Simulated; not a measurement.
# Calculated records

**The honeycomb ZnO bilayer (AB) under a gate**

The cell holds 4 atoms: 2 O and 2 Zn. Its edges and angles: a = 3.289 Å, b = 3.289 Å, c = 35.588 Å, α = 90.0°, β = 90.0°, γ = 120.0°. Regions: layer 1: honeycomb ZnO, 2 atoms (1 O and 1 Zn); layer 2: honeycomb ZnO, 2 atoms (1 O and 1 Zn). Vacuum lies along c.

```
method                                      : plane-wave DFT, PBE-D3(BJ), built-in PAW (and 1 further level or step)
program                                     : unnamed code
settings of one run                         : cutoff 420 eV, 84×84×1 k-mesh, Fermi-Dirac occupations, smearing width 0.02585 eV, 2 layers, stack honeycomb ZnO bilayer (AB), gates one, above, added electrons 0, PAW set soft 2, distance from the layer to a gate 5 Å
cost                                        : 15 runs, 42 min in all on 8 threads of Arm Neoverse V1, shared host (the runs of this entry)
notes                                       : The program’s warnings: xc potential rough in thin density.
gap with uncharged gates                    : 1.02 eV
gate voltage at 10×10¹³ holes per cm²       : -8.13 V
gate voltage at 10×10¹³ electrons per cm²   : +8.07 V
total capacitance near 8×10¹³ holes per cm² : 2.09 µF/cm²
```

Putting 10×10¹³ holes per cm² on the layer takes -8.13 V on the gate; how far the Fermi level moves against the bands is taken for single layers without spin and with an even electron count alone. Between the first holes and the first electrons the voltage runs over 2.59 V: the drop across the plates for that charge, plus the way of the Fermi level through the region of the 1.02 eV gap. The zero of the voltage lies where the smearing puts the uncharged Fermi level.

[Logs are printed without paths, hosts, clocks, repeated set-up lines and the standing remarks that a program may print on its own settings, such as how far it seeks lower states.]

[Hosts, paths, dates, database ids (printed as entryN), source tags and the programs' standing remarks are cut or masked in the printed files.]

[Maps of the electrostatic potential energy from the program leave out the sawtooth potential of an applied field or a dipole correction, so their vacuum need not be flat; planar profiles and work functions include it.]
